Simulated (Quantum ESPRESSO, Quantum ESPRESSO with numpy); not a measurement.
## Sc2AsP (invented, CuAu-ordered zincblende type): hole mobility, acoustic against temperature, fitted and tested on a withheld row

System: Sc2AsP (invented, CuAu-ordered zincblende type), 1 P, 1 As and 2 Sc in the cell, space group P-4m2. Cell as run: a = 4.219, b = 4.219, c = 5.929 Å, angles 90.0, 90.0, 90.0°, 4 atoms. From the study “Sc2AsP (invented, CuAu-ordered zincblende type): polar coupling, polarons and model mobilities”.

Method: DFT PBEsol, scalar-relativistic, plane waves, GBRV ultrasoft pseudopotentials (Quantum ESPRESSO 7.5). Settings shared by all rows: cutoff 40 Ry, fixed occupations. The continuum model cannot tell whether a carrier traps itself on a few atoms, as holes do in many halides and oxides. Two models stand side by side: the polaron model dresses the carrier and counts polar modes alone, while the relaxation-time model keeps the bare mass and adds acoustic and impurity scattering, so their mobilities need not agree. Hellwarth's formula also reads low where kT is well under the phonon energy, by about 3kT/2ħω. These are closed-form models on parabolic, isotropic bands, good for trends.

Models at n = N_ionised = 1e16 cm^-3; no intervalley or optical deformation scattering.

The table, with one value held back:

| temperature (K) | hole mobility, acoustic (cm²/Vs) |
| --- | --- |
| 100 | 22.00 |
| 150 | 12.00 |
| 200 | 7.80 |
| 300 | ? |
| 400 | 2.76 |
| 500 | 1.97 |
| 700 | 1.19 |

Choose a law, fit it, and give the withheld hole mobility, acoustic (temperature = 300 K).

**Law.** Phonon-limited mobilities often follow a power of the temperature over a limited range, a straight line of ln μ against ln T. Only rows from 200 K up are used. In symbols, ln μ = c0 + c1 ln T, with hole mobility, acoustic in cm²/Vs.

**Fit.** Least squares on 4 rows: the means are 6.01388 for ln T and 0.980325 for ln μ; the sums about the means are Sxx = 0.841449 and Sxy = -1.26301. So c1 = Sxy/Sxx = -1.501 and c0 = 0.980325 − c1 × 6.01388 = 10.0071.

| temperature (K) | ln T | ln μ | computed | fit | computed − fit |
| --- | --- | --- | --- | --- | --- |
| 200 | 5.2983 | 2.0541 | 7.80 | 7.802 | -0.002 |
| 400 | 5.9915 | 1.0152 | 2.76 | 2.756 | 0.004 |
| 500 | 6.2146 | 0.6780 | 1.97 | 1.972 | -0.002 |
| 700 | 6.5511 | 0.1740 | 1.19 | 1.190 | 0.000 |

The exponent is c1 = -1.5, so μ goes as T^-1.5 over this range. This recovers the T^(−3/2) law that the deformation-potential formula has built in.

**Prediction.** At temperature = 300 K, ln T = 5.7038, the fit gives ln μ = 1.4457, so the law predicts 4.245 cm²/Vs. The computed value is 4.24 cm²/Vs, within one unit of its last digit of the prediction. The row lies between fitted rows, so this is an interpolation.

Measured cost of this study's runs, whether or not they are used above (PBEsol, Sc2AsP, 4 atoms, cutoff 40 Ry), on shared hosts:

| program | run | k-mesh | dense mesh | hardware | runs | wall time |
| --- | --- | --- | --- | --- | --- | --- |
| Quantum ESPRESSO's pw.x | SCF | 4×4×4 | – | 4 MPI ranks of Arm Neoverse V2 | 1 | 15 s |
| Quantum ESPRESSO's pw.x | cell relaxation | 6×6×4 | – | 4 MPI ranks of Arm Neoverse V2 | 1 | 5.3 min |
| Quantum ESPRESSO's pw.x | SCF | 6×6×4 | – | 4 MPI ranks of Arm Neoverse V2 | 1 | 19 s |
| Quantum ESPRESSO's pw.x | states at fixed density | 14×14×10 | 14×14×10 | 4 MPI ranks of Arm Neoverse V2 | 1 | 66 s |
| Quantum ESPRESSO's pw.x | bands at fixed density | – | – | 4 MPI ranks of Arm Neoverse V2 | 8 | 2.1 to 69 s each |
| Quantum ESPRESSO's pw.x | relaxation of atoms | 4×4×4 | – | 4 MPI ranks of Arm Neoverse V2 | 6 | 9.1 to 46 s each |
| Quantum ESPRESSO's ph.x | phonons by linear response | 6×6×4 | – | 4 MPI ranks of Arm Neoverse V2 | 1 | 9.7 min |
| Quantum ESPRESSO's dynmat.x | zone-centre modes, IR and Raman | 6×6×4 | – | 1 thread of Arm Neoverse V2 | 3 | 0.46 to 0.47 s each |

Each time is that of one step. Some steps read the files of earlier runs, which need not all be listed here.

[Hosts, paths, dates, database ids (printed as entryN), source tags and the programs' standing remarks are cut or masked in the printed files.]
